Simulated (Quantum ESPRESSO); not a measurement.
# Carriers in Sc2AsP (invented, CuAu-ordered zincblende type), part 5 of 6

How do electrons and holes move in Sc2AsP (invented, CuAu-ordered zincblende type)? Find the band edges, their curvature and the transport coefficients against doping.

Quantum ESPRESSO 7.5; DFT PBEsol, scalar-relativistic, plane waves, GBRV ultrasoft pseudopotentials.

So far, gap on the ground-state mesh (eV): step 2 (a first look on a coarse mesh) 1.59; step 3 (relaxing the structure) 1.35. The relaxed cell has a = 4.219, c = 5.929 Å (conventional setting).

**6. Bands along a path**

The levels are followed along a path through the zone.

A path through the symmetry points, for the eye.

bands.in reads:

```
 &control
  verbosity = 'high'
    calculation='bands',
    prefix='x',
    outdir='./tmp',
    pseudo_dir='./pseudo',
 /
 &system
  nbnd = 26
    ibrav=0,
    nat=4,
    ntyp=3,
    ecutwfc=40.0,
    ecutrho=240.0,
    occupations='fixed',
 /
 &electrons
  diago_full_acc = .true.
  diago_thr_init = 1.0d-9
    conv_thr=1.0d-12,
    mixing_beta=0.7,
    electron_maxstep=100,
 /
ATOMIC_SPECIES
 P      30.9738  P.upf
 As     74.9216  As.upf
 Sc     44.9559  Sc.upf
CELL_PARAMETERS angstrom
     4.218539363    0.000000000    0.000000000
     0.000000000    4.218539363    0.000000000
     0.000000000    0.000000000    5.928812734
ATOMIC_POSITIONS crystal
 P      0.000000000   0.000000000   0.000000000
 As     0.500000000   0.500000000   0.500000000
 Sc     0.000000000   0.500000000   0.240185600
 Sc     0.500000000   0.000000000   0.759814400
K_POINTS crystal
 75
   0.000000000  0.000000000  0.000000000 1
   0.000000000  0.062500000  0.000000000 1
   0.000000000  0.125000000  0.000000000 1
   0.000000000  0.187500000  0.000000000 1
   0.000000000  0.250000000  0.000000000 1
   0.000000000  0.312500000  0.000000000 1
   0.000000000  0.375000000  0.000000000 1
   0.000000000  0.437500000  0.000000000 1
      [... 67 more points cut here ...]
```

Launch:

```bash
$ OMP_NUM_THREADS=1 mpirun -n 4 pw.x -nk 4 -in bands.in > bands.out
```

The log of the run:

```text
[banner, memory and clock lines left out]
Program PWSCF v.7.5

     Atomic positions and unit cell read from directory:
     ./tmp/x.save/

     Message from routine setup:
     using ibrav=0 with symmetry is DISCOURAGED, use correct ibrav instead

     G-vector sticks info

     bravais-lattice index     =            0
     lattice parameter (alat)  =       7.9719  a.u.
     unit-cell volume          =     712.0140 (a.u.)^3
     number of atoms/cell      =            4
     number of atomic types    =            3
     number of electrons       =        32.00
     number of Kohn-Sham states=           26
     kinetic-energy cutoff     =      40.0000  Ry
     charge density cutoff     =     240.0000  Ry
     Exchange-correlation= SLA  PW   PSX  PSC
                           (   1   4  10   8   0   0   0)

     celldm(1)=   7.971884  celldm(2)=   0.000000  celldm(3)=   0.000000
     celldm(4)=   0.000000  celldm(5)=   0.000000  celldm(6)=   0.000000

     crystal axes: (cart. coord. in units of alat)
               a(1) = (   1.000000   0.000000   0.000000 )
               a(2) = (   0.000000   1.000000   0.000000 )
               a(3) = (   0.000000   0.000000   1.405418 )

     reciprocal axes: (cart. coord. in units 2 pi/alat)
               b(1) = (  1.000000  0.000000  0.000000 )
               b(2) = (  0.000000  1.000000  0.000000 )
               b(3) = (  0.000000  0.000000  0.711532 )

     PseudoPot. # 1 for P  read from file:
     ./pseudo/P.upf
     Pseudo is Ultrasoft + core correction, Zval =  5.0
     Using radial grid of  903 points,  6 beta functions with:
                l(1) =   0
                l(2) =   0
                l(3) =   1
                l(4) =   1
                l(5) =   2
                l(6) =   2
     Q(r) pseudized with  8 coefficients,  rinner =    1.300   1.300   1.300
                                                       1.300   1.300

     PseudoPot. # 2 for As read from file:
     ./pseudo/As.upf
     Pseudo is Ultrasoft + core correction, Zval =  5.0
     Using radial grid of  875 points,  6 beta functions with:
                l(1) =   0
                l(2) =   0
                l(3) =   1
                l(4) =   1
                l(5) =   2
                l(6) =   2
     Q(r) pseudized with  8 coefficients,  rinner =    1.300   1.300   1.300
                                                       1.300   1.300

     PseudoPot. # 3 for Sc read from file:
     ./pseudo/Sc.upf
     Pseudo is Ultrasoft + core correction, Zval = 11.0
     Using radial grid of  849 points,  6 beta functions with:
                l(1) =   0
                l(2) =   0
                l(3) =   1
                l(4) =   1
                l(5) =   2
                l(6) =   2
     Q(r) pseudized with  6 coefficients,  rinner =    1.200   1.200   1.200
                                                       1.200   1.200

     atomic species   valence    mass     pseudopotential
     P                 5.00    30.97380     P ( 1.00)
     As                5.00    74.92160     As( 1.00)
     Sc               11.00    44.95590     Sc( 1.00)

      8 Sym. Ops. (no inversion) found

   Cartesian axes

     site n.     atom                  positions (alat units)
         1        P      tau(   1) = (   0.0000000   0.0000000   0.0000000  )
         2        As     tau(   2) = (   0.5000000   0.5000000   0.7027092  )
         3        Sc     tau(   3) = (   0.0000000   0.5000000   0.3375613  )
         4        Sc     tau(   4) = (   0.5000000   0.0000000   1.0678571  )

   Crystallographic axes

     site n.     atom                  positions (cryst. coord.)
         1        P      tau(   1) = (  0.0000000  0.0000000  0.0000000  )
         2        As     tau(   2) = (  0.5000000  0.5000000  0.5000000  )
         3        Sc     tau(   3) = (  0.0000000  0.5000000  0.2401856  )
         4        Sc     tau(   4) = (  0.5000000  0.0000000  0.7598144  )

     number of k points=    75
                       cart. coord. in units 2pi/alat
        k(    1) = (   0.0000000   0.0000000   0.0000000), wk =   0.0266667
        k(    2) = (   0.0000000   0.0625000   0.0000000), wk =   0.0266667
        k(    3) = (   0.0000000   0.1250000   0.0000000), wk =   0.0266667
        k(    4) = (   0.0000000   0.1875000   0.0000000), wk =   0.0266667
        k(    5) = (   0.0000000   0.2500000   0.0000000), wk =   0.0266667
        k(    6) = (   0.0000000   0.3125000   0.0000000), wk =   0.0266667
        [...]

                       cryst. coord.
        k(    1) = (   0.0000000   0.0000000   0.0000000), wk =   0.0266667
        k(    2) = (   0.0000000   0.0625000   0.0000000), wk =   0.0266667
        k(    3) = (   0.0000000   0.1250000   0.0000000), wk =   0.0266667
        k(    4) = (   0.0000000   0.1875000   0.0000000), wk =   0.0266667
        k(    5) = (   0.0000000   0.2500000   0.0000000), wk =   0.0266667
        k(    6) = (   0.0000000   0.3125000   0.0000000), wk =   0.0266667
        [...]

     Dense  grid:    44631 G-vectors     FFT dimensions: (  40,  40,  60)

     Smooth grid:    24273 G-vectors     FFT dimensions: (  36,  36,  45)

     Dynamical RAM for                 wfc:       1.21 MB

     Dynamical RAM for     wfc (w. buffer):       1.21 MB

     Dynamical RAM for           str. fact:       2.04 MB

     Dynamical RAM for           local pot:       0.00 MB

     Dynamical RAM for          nlocal pot:       3.34 MB

     Dynamical RAM for                qrad:       3.73 MB

     Dynamical RAM for          rho,v,vnew:       4.24 MB

     Dynamical RAM for           G-vectors:       2.74 MB

     Dynamical RAM for          h,s,v(r/c):       0.12 MB

     Dynamical RAM for          <psi|beta>:       0.03 MB

     Dynamical RAM for                 psi:       2.41 MB

     Dynamical RAM for                hpsi:       2.41 MB

     Dynamical RAM for                spsi:       2.41 MB

     Dynamical RAM for      wfcinit/wfcrot:       2.43 MB

     Dynamical RAM for           addusdens:      32.52 MB

     Check: negative core charge=   -0.000002

     The potential is recalculated from file :
     ./tmp/x.save/charge-density

     Starting wfcs are   34 randomized atomic wfcs

     Band Structure Calculation
     Davidson diagonalization with overlap

     Computing kpt #:     1  of    19 on this pool

     Computing kpt #:     2  of    19 on this pool

     Computing kpt #:     3  of    19 on this pool

     Computing kpt #:     4  of    19 on this pool

     Computing kpt #:     5  of    19 on this pool

     Computing kpt #:     6  of    19 on this pool

     Computing kpt #:     7  of    19 on this pool

     Computing kpt #:     8  of    19 on this pool

     Computing kpt #:     9  of    19 on this pool

     Computing kpt #:    10  of    19 on this pool

     Computing kpt #:    11  of    19 on this pool

     Computing kpt #:    12  of    19 on this pool

     Computing kpt #:    13  of    19 on this pool

     Computing kpt #:    14  of    19 on this pool

     Computing kpt #:    15  of    19 on this pool

     Computing kpt #:    16  of    19 on this pool

     Computing kpt #:    17  of    19 on this pool

     Computing kpt #:    18  of    19 on this pool

     Computing kpt #:    19  of    19 on this pool

     ethr =  1.00E-09,  avg # of iterations = 40.4

     End of band structure calculation

          k = 0.0000 0.0000 0.0000 (  2987 PWs)   bands (ev):

   -43.5246 -43.5213 -22.2770 -22.2537 -22.2537 -22.2358 -22.2272 -22.2272
    -4.3194  -3.1416   2.6891   4.2465   4.2465   4.3138   4.8768   4.8768
     6.3228   7.6500   7.6995   7.9650   8.3062   8.4990   8.4990   8.7424
    11.2587  11.2587

          k = 0.0000 0.0625 0.0000 (  3008 PWs)   bands (ev):

   -43.5246 -43.5213 -22.2766 -22.2545 -22.2536 -22.2361 -22.2281 -22.2272
    -4.3024  -3.1408   2.7182   4.1911   4.2536   4.3199   4.8058   4.8739
     6.3334   7.6291   7.6987   7.9102   8.2377   8.5805   8.5949   8.8370
    11.1738  11.2098

          k = 0.0000 0.1250 0.0000 (  3024 PWs)   bands (ev):

   -43.5244 -43.5213 -22.2754 -22.2564 -22.2533 -22.2370 -22.2305 -22.2274
    -4.2528  -3.1393   2.8036   4.0420   4.2737   4.3346   4.6104   4.8664
     6.3694   7.5724   7.6974   7.8515   8.1230   8.7342   8.7690   9.0829
    10.9073  11.0368

          k = 0.0000 0.1875 0.0000 (  3026 PWs)   bands (ev):

   -43.5241 -43.5213 -22.2735 -22.2592 -22.2527 -22.2386 -22.2339 -22.2276
    -4.1746  -3.1398   2.9401   3.8383   4.3035   4.3224   4.3612   4.8563
     6.4413   7.4957   7.7012   7.8656   8.0007   8.9095   8.9207   9.3927
    10.4832  10.8690

     [... levels at further points cut ...]
          k = 0.5000 0.5000 0.3558 (  3080 PWs)   bands (ev):

   -43.5214 -43.5214 -22.2755 -22.2683 -22.2576 -22.2507 -22.2507 -22.2408
    -3.4738  -2.9328   3.3723   3.3723   3.7732   3.7732   4.6565   4.6739
     6.3521   6.5494   7.5482   7.5482   8.2279   8.2279   8.5962   8.8268
     9.4736   9.4736

     XML data file, pseudopotentials, collected wavefunctions
```

Wall time 23 s (4 MPI ranks of Arm Neoverse V2, shared host); peak memory 0.09 GiB.

Electronic bands along the path, in eV, zero at the Fermi or highest occupied level of the dense run; v1 is the highest filled band, c1 the lowest empty one:

```csv
point,v4,v3,v2,v1,c1,c2,c3,c4
Γ,-0.63,-0.56,0.00,0.00,1.45,2.77,2.82,3.09
halfway,-0.85,-0.54,-0.52,-0.03,1.68,2.54,2.85,3.00
X,-0.94,-0.85,-0.45,-0.04,2.45,2.62,2.73,2.85
halfway,-0.54,-0.49,-0.27,-0.08,1.73,1.90,2.92,2.98
M,-0.04,-0.04,-0.04,-0.03,1.35,1.54,3.06,3.06
halfway,-1.17,-0.36,-0.34,-0.20,1.55,2.02,2.71,3.10
Γ,-0.63,-0.56,0.00,0.00,1.45,2.77,2.82,3.09
halfway,-0.60,-0.60,-0.09,-0.09,1.60,2.59,2.85,3.33
Z,-0.55,-0.55,-0.20,-0.20,1.99,2.12,2.99,3.17
halfway,-0.54,-0.50,-0.42,-0.18,2.41,2.54,2.99,3.10
R,-0.53,-0.34,-0.30,-0.17,2.95,3.04,3.06,3.06
halfway,-1.01,-0.73,-0.22,-0.21,2.19,2.36,2.81,2.84
A,-1.10,-1.10,-0.22,-0.20,1.48,1.67,2.67,2.67
halfway,-1.03,-0.78,-0.27,-0.19,2.49,2.57,2.77,2.87
Z,-0.55,-0.55,-0.20,-0.20,1.99,2.12,2.99,3.17
jump to X,-0.94,-0.85,-0.45,-0.04,2.45,2.62,2.73,2.85
halfway,-0.58,-0.53,-0.49,-0.11,2.72,2.82,2.83,2.95
R,-0.53,-0.34,-0.30,-0.17,2.95,3.04,3.06,3.06
jump to M,-0.04,-0.04,-0.04,-0.03,1.35,1.54,3.06,3.06
halfway,-0.46,-0.46,-0.13,-0.12,1.42,1.61,2.79,2.79
A,-1.10,-1.10,-0.22,-0.20,1.48,1.67,2.67,2.67
```

On this path the gap is indirect, 1.35 eV, with the valence top at Γ and the conduction bottom at M. The least direct gap is 1.38 eV.

(Continued in part 6 of 6.)

[Launcher and loader lines and one remark on files are left out of these logs.]

[Logs are printed without paths, hosts, clocks, repeated set-up lines and the standing remarks that a program may print on its own settings, such as how far it seeks lower states.]

[Hosts, paths, dates, database ids (printed as entryN), source tags and the programs' standing remarks are cut or masked in the printed files.]
